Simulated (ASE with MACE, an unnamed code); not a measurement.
# Site preference of Re in place of W in Σ9 (221)[1-10] symmetric tilt boundary in W (40 atoms)

Aim: make Re in place of W at several sites of Σ9 (221)[1-10] symmetric tilt boundary in W (40 atoms), relax each, and compare their energies.

Main program and level: unnamed code; Kohn-Sham DFT, PBE, PAW (set soft_2), plane waves.

**1. Starting point**

The cell holds 40 atoms: 40 W. Cell: a = 7.122 Å, b = 7.122 Å, c = 21.891 Å, α = 90.0°, β = 90.0°, γ = 36.9°. It derives from W. Two grains of W, one the mirror image of the other in the boundary plane, two boundaries a cell; of 4 trial joints (lateral shifts, openings, close atoms taken out) the lowest after a short relaxation with the MACE-MP-0b2 potential was kept (shift [0.5, 0.0] of the surface cell, opening 0.97 Å, one of each pair under 1.93 Å removed), then its atoms and the cell's length along the normal were relaxed with that potential. Lattice constants are starting values near those of PBE. Regions: lower grain, 20 atoms (20 W); upper grain, 20 atoms (20 W).

What the set-up can't give: The cell is under 6 Å thick along two periodic directions, so every atom has periodic images of itself close by, which move with it and show among its neighbours and in g(r). The levels lack spin–orbit coupling, which is large for the heavy elements here.

**2. Single point at the start**

A single point comes first, to see the forces before anything moves.

The input, input.yaml:

```yaml
crystal:
  lattice:
    - [7.12188, 0.0, 0.0]
    - [5.6975, 4.27313, 0.0]
    - [0.0, 0.0, 21.89069]
  atoms:
    - { symbol: W, position: [0.68567, 0.83352, 0.00958] }
    - { symbol: W, position: [0.0861, 0.23155, 0.00456] }
    - { symbol: W, position: [0.54324, 0.55145, 0.04576] }
    - { symbol: W, position: [0.93501, 0.95154, 0.06971] }
    - { symbol: W, position: [0.3073, 0.35598, 0.08141] }
    - { symbol: W, position: [0.74639, 0.69617, 0.12741] }
    - { symbol: W, position: [0.13543, 0.09341, 0.1372] }
    - { symbol: W, position: [0.49589, 0.50378, 0.1676] }
    - { symbol: W, position: [0.89108, 0.89172, 0.19107] }
    - { symbol: W, position: [0.29142, 0.27158, 0.21044] }
    - { symbol: W, position: [0.65303, 0.67286, 0.24587] }
    - { symbol: W, position: [0.05337, 0.05272, 0.26524] }
    - { symbol: W, position: [0.44856, 0.44066, 0.28871] }
    - { symbol: W, position: [0.80903, 0.85102, 0.3191] }
    - { symbol: W, position: [0.19807, 0.24826, 0.32889] }
    - { symbol: W, position: [0.63714, 0.58847, 0.37489] }
    - { symbol: W, position: [0.00944, 0.99291, 0.3866] }
    - { symbol: W, position: [0.4012, 0.39301, 0.41054] }
    - { symbol: W, position: [0.85833, 0.7129, 0.45174] }
    - { symbol: W, position: [0.25876, 0.11093, 0.44673] }
    - { symbol: W, position: [0.18566, 0.83352, 0.94673] }
    - { symbol: W, position: [0.58609, 0.23155, 0.95175] }
    - { symbol: W, position: [0.04323, 0.55145, 0.91054] }
    - { symbol: W, position: [0.435, 0.95154, 0.88659] }
    - { symbol: W, position: [0.8073, 0.35599, 0.87489] }
    - { symbol: W, position: [0.24639, 0.69617, 0.82889] }
    - { symbol: W, position: [0.63543, 0.09341, 0.8191] }
    - { symbol: W, position: [0.99589, 0.50378, 0.7887] }
    - { symbol: W, position: [0.39108, 0.89172, 0.76524] }
    - { symbol: W, position: [0.79142, 0.27158, 0.74587] }
    - { symbol: W, position: [0.15303, 0.67286, 0.71043] }
    - { symbol: W, position: [0.55337, 0.05272, 0.69106] }
    - { symbol: W, position: [0.94856, 0.44066, 0.66759] }
    - { symbol: W, position: [0.30903, 0.85102, 0.6372] }
    - { symbol: W, position: [0.69807, 0.24826, 0.62741] }
    - { symbol: W, position: [0.13713, 0.58847, 0.58141] }
    - { symbol: W, position: [0.50944, 0.99291, 0.56971] }
    - { symbol: W, position: [0.9012, 0.39301, 0.54576] }
    - { symbol: W, position: [0.35833, 0.7129, 0.50456] }
    - { symbol: W, position: [0.75876, 0.11094, 0.50957] }
kpoints:
  mp_grid: { grid: [4, 4, 1] }
hamiltonian:
  xc: pbe
scf:
  occupations: { method: fermi_dirac, width: 0.1 }
output:
  forces: true
```

Started as:

```sh
$ dft run input.yaml --threads 6 --pin off --max-ram 102400MiB --backend cuda --events-out ev --progress --plain --runs-dir out
```

Numbers of over 12 decimals in the logs are rounded to 6 here.

The log of the run:

```text
Warning: the atoms were moved onto the symmetric positions of the space group found under crystal.symmetry.tolerance 1.0e-5 (fractional; no operation is sought that the atoms, as they stand in a round, miss by more than twice it, and no atom is moved by as much as it), and the run uses the moved positions. [...]
Warning: at least one further symmetry operation maps every atom of the structure, as the run holds it, onto an atom to within 2.23e-5 (fractional), and is not used: no operation is sought that the atoms, as the run holds them, miss by more than 2.00e-5, twice crystal.symmetry.tolerance (1.0e-5). [...]
[...]
Pseudopotentials: kind: paw
Pseudopotential: W, paw, valence charge 14, recommended cutoff 420 eV (normal), W.paw
[... 5 lines on functional and potentials left out ...]
concurrent solve slots: 5 of 6 are kept, ahead of what memory takes: no pass of the eigensolver takes more rounds on 5
device memory: the entry about to start is reckoned to put 13.7 GiB on a device that reports 58.6 GiB free
GPU FFT provider: cuFFT
GPU libraries: cuBLAS 13.8.2, cuFFT 12.4.0, cuSOLVER 12.3.4
Crystal: 40 atoms, lattice volume = 666.193 Å³
Basis set: ecut = 420 eV, 13017 PW (Γ), exchange–correlation on 96×96×300 points (8 copies of the dense FFT grid, shifted against one another)
Bands: 336, of which v1, the nominal top of the filled ones, is band 280 counted from 1 (279 counted from 0)
Symmetry: 2 space group operations
Space group: Pc (ITA 7), of the structure as read, at distance tolerance 8.7e-5 Å
k-points: 10 of 16 (time reversal used)
[... 3 lines on functional and potentials left out ...]
Initial density: superposition of atomic densities (neutral atoms: chi_scale 0, normalization atom), corrected by the library's trained network
Initial wavefunctions: pseudopotential atomic-orbital guess
GPU buffer pool allocated for 345600 grid points (all kernels)
GPU transforms: local potential and band sums: pruned to the plane-wave sphere, on 48×48×150
[...]
SCF iter   1: F=—  HF=-415377.546521 eV  |F-HF|=—  |Δ(HF+E_count)|=         —  Δρ=6.10e-3  dr2=4.49e-1  ethr=1.77e-3  ⟨swp⟩=4.0  Hψ=12343  notcnv=0
preconditioner: auto → Kerker (q_TF=auto, 2.650 Å⁻¹)  [metal: Δε(μ)=0.033 eV  Ē_g=4.696 eV  σ=0.100 eV  W_gap=0.08  n_scr=190 (ndim 8)  ℏωp=22.3 eV  f_vac=0.000  D(μ)=31.63/eV (n_scr^D=272)]
[...]
SCF iter   5: F=—  HF=-415377.504820 eV  |F-HF|=—  |Δ(HF+E_count)|=   3.89e-3  Δρ=1.58e-5  dr2=1.74e-6  ethr=8.31e-9  ⟨swp⟩=2.0  Hψ=4666  notcnv=0
SCF iter   6: F=-415377.504820 eV  HF=-415377.504820 eV  |F-HF|=2.68e-8  |Δ(HF+E_count)|=   1.37e-7  Δρ=3.13e-6  dr2=6.94e-8  ethr=1.79e-11  ⟨swp⟩=5.0  Hψ=11405  notcnv=0
SCF 1 converged in 6 iterations: F = -415377.504820 eV  dr2 = 6.94e-8
[...]
SCF converged after 6 iterations
Free energy (F): -415377.504820 eV
Harris-Foulkes:  -415377.504820 eV  (|F-HF|=2.68e-8)
Internal energy: -415376.474798 eV  (E = F + TS)
E sigma→0 (E₀):  -415376.989809 eV
Entropy (-TS):   -1.030022 eV (-25.751 meV/atom)
Fermi energy:    21.184756 eV
--- Per-component energies (eV) ---
[...]
Σ components = -415377.504820   (vs F -415377.504820, Δ=0.00e0)
--- Forces (eV/Å), atoms counted from 1 ---
  atom   1  W     -0.21721622    -0.39105185     0.14875216
  atom   2  W      0.37833086    -0.50117330     0.97002733
  atom   3  W      0.28710175     0.76397237     0.67066185
  atom   4  W     -0.13008648    -0.08944839    -0.19102918
[...]
atom  40  W      0.21702620     0.39100859     0.14912945
  max |Σ_I F_I| component: 1.14e-6 eV/Å
```

Elapsed: 6.3 s, on 1 × NVIDIA H100 80GB HBM3 with 6 threads of AMD EPYC 7R13 (Zen 3), shared host; peak memory 1.2 GiB.

In the SCF lines HF is the Harris–Foulkes energy and dr2 the Hartree energy of the density residual, in eV; the loop may stop once dr2 is under the threshold and the program's other checks hold. Hψ counts applications of the Hamiltonian.

That memory is the host's; the program planned 13.7 GiB on the GPU.

The program notes that the atoms just miss a symmetry operation and positions were snapped to a detected symmetry.

The r.m.s. force at the start is 0.60 eV/Å.

**3. Relaxation**

With the cell held, the atoms are moved downhill towards a nearby minimum.

The input, input.yaml:

```yaml
crystal:
  lattice:
    - [7.12188, 0.0, 0.0]
    - [5.6975, 4.27313, 0.0]
    - [0.0, 0.0, 21.89069]
  atoms:
    [... the 40 atom lines of step 2 ...]
kpoints:
  mp_grid: { grid: [4, 4, 1] }
hamiltonian:
  xc: pbe
scf:
  occupations: { method: fermi_dirac, width: 0.1 }
output:
  forces: true
relax:
  f_tol: 0.05
  max_steps: 150
```

The log of the run:

```text
[...]
GPU FFT provider: cuFFT
GPU libraries: cuBLAS 13.8.2, cuFFT 12.4.0, cuSOLVER 12.3.4
Crystal: 40 atoms, lattice volume = 666.193 Å³
Basis set: ecut = 420 eV, 13017 PW (Γ), exchange–correlation on 96×96×300 points (8 copies of the dense FFT grid, shifted against one another)
Bands: 336, of which v1, the nominal top of the filled ones, is band 280 counted from 1 (279 counted from 0)
Symmetry: 2 space group operations
[...]
k-points: 10 of 16 (time reversal used)
[...]
GPU buffer pool allocated for 345600 grid points (all kernels)
[...]
SCF iter   1: F=—  HF=-415377.546521 eV  |F-HF|=—  |Δ(HF+E_count)|=         —  Δρ=6.10e-3  dr2=4.49e-1  ethr=1.77e-3  ⟨swp⟩=4.0  Hψ=12343  notcnv=0
[...]
SCF iter   6: F=-415377.504820 eV  HF=-415377.504820 eV  |F-HF|=2.69e-8  |Δ(HF+E_count)|=   1.40e-7  Δρ=3.12e-6  dr2=6.91e-8  ethr=3.12e-10  ⟨swp⟩=1.0  Hψ=8056  notcnv=0
SCF 1 converged in 6 iterations: F = -415377.504820 eV  dr2 = 6.91e-8
[...]
relax step   1: F+E_penalty+E_count = -415377.50481976 eV  Δ(F+E_penalty+E_count) = +0.000e0 eV  max|allowed force component| = 1.394e0 eV/Å  Δτ_max = 0.0000 Å  (6 SCF iters, dr2 threshold 6.25e-5 eV, accepted)
[...]
relax step   2: F+E_penalty+E_count = -415380.32204204 eV  Δ(F+E_penalty+E_count) = -2.817e0 eV  max|allowed force component| = 1.133e0 eV/Å  Δτ_max = 0.1950 Å  (6 SCF iters, dr2 threshold 1.00e-4 eV, accepted)
[...]
relax step   3: F+E_penalty+E_count = -415381.63729352 eV  Δ(F+E_penalty+E_count) = -1.315e0 eV  max|allowed force component| = 5.618e-1 eV/Å  Δτ_max = 0.2000 Å  (6 SCF iters, dr2 threshold 8.02e-5 eV, accepted)
[...]
relax step   4: F+E_penalty+E_count = -415381.99254794 eV  Δ(F+E_penalty+E_count) = -3.553e-1 eV  max|allowed force component| = 2.520e-1 eV/Å  Δτ_max = 0.2000 Å  (6 SCF iters, dr2 threshold 7.76e-5 eV, accepted)
[...]
relax step   5: F+E_penalty+E_count = -415382.05627456 eV  Δ(F+E_penalty+E_count) = -6.373e-2 eV  max|allowed force component| = 1.697e-1 eV/Å  Δτ_max = 0.0640 Å  (6 SCF iters, dr2 threshold 1.28e-5 eV, accepted)
[...]
relax step   6: F+E_penalty+E_count = -415382.06414189 eV  Δ(F+E_penalty+E_count) = -7.867e-3 eV  max|allowed force component| = 3.159e-2 eV/Å  Δτ_max = 0.0126 Å  (6 SCF iters, dr2 threshold 5.79e-6 eV, accepted)
[...]
relax step   7: F+E_penalty+E_count = -415382.06414190 eV  Δ(F+E_penalty+E_count) = -5.763e-9 eV  max|allowed force component| = 3.159e-2 eV/Å  Δτ_max = 0.0000 Å  (6 SCF iters, accepted)
SCF converged after 6 iterations
Free energy (F): -415382.064142 eV
[...]
Internal energy: -415381.329636 eV  (E = F + TS)
E sigma→0 (E₀):  -415381.696889 eV
Entropy (-TS):   -0.734506 eV (-18.363 meV/atom)
Fermi energy:    21.216674 eV
[...]
--- Forces (eV/Å), atoms counted from 1 ---
  atom   1  W      0.03158879     0.02576082    -0.01861061
  atom   2  W     -0.01499228    -0.01008197     0.01603709
  atom   3  W     -0.00936430     0.01074497    -0.01978131
  atom   4  W     -0.01775096    -0.00262388     0.01320085
  atom   5  W      0.02118091    -0.00512112    -0.01855093
  atom   6  W     -0.01300714    -0.01200425    -0.00520896
  atom   7  W      0.00637425    -0.00878180    -0.01021824
  atom   8  W     -0.00778210    -0.00287450     0.00008513
  atom   9  W      0.01091209    -0.00160746    -0.01506312
  atom  10  W     -0.01097032    -0.00469119     0.00505901
  atom  11  W      0.01095772     0.00468457    -0.00504630
  atom  12  W     -0.01090661     0.00160545     0.01505347
  atom  13  W      0.00778389     0.00287054    -0.00008627
  atom  14  W     -0.00637542     0.00878501     0.01020166
[...]
atom  39  W      0.01499364     0.01007026     0.01605554
  atom  40  W     -0.03156999    -0.02575113    -0.01857561
  max |Σ_I F_I| component: 1.14e-7 eV/Å
--- Relaxed structure (7 steps of the walk, 7 accepted, 0 SCFs on fresh bases) ---
  F+E_penalty+E_count = -415382.06414190 eV   max|allowed force component| = 3.159e-2 eV/Å
  atoms:
    - { symbol: W, position: [0.758009, 0.780655, 0.00438932] }
    - { symbol: W, position: [0.165121, 0.173444, 0.019831] }
    - { symbol: W, position: [0.567335, 0.542447, 0.051427] }
    - { symbol: W, position: [0.947211, 0.940925, 0.069379] }
[...]
- { symbol: W, position: [0.686435, 0.163789, 0.504389] }
```

Elapsed: 21 s, on 1 × NVIDIA H100 80GB HBM3 with 6 threads; peak memory 1.3 GiB.

That memory is the host's; the program planned 13.7 GiB on the GPU.

The relaxation converged after 7 steps, 4.56 eV below its start, with a largest force component of 0.032 eV/Å.

[end of part 1 of 3]

[Logs are printed without paths, hosts, clocks, repeated set-up lines and the standing remarks that a program may print on its own settings, such as how far it seeks lower states.]

[Hosts, paths, dates, database ids (printed as entryN), source tags and the programs' standing remarks are cut or masked in the printed files.]
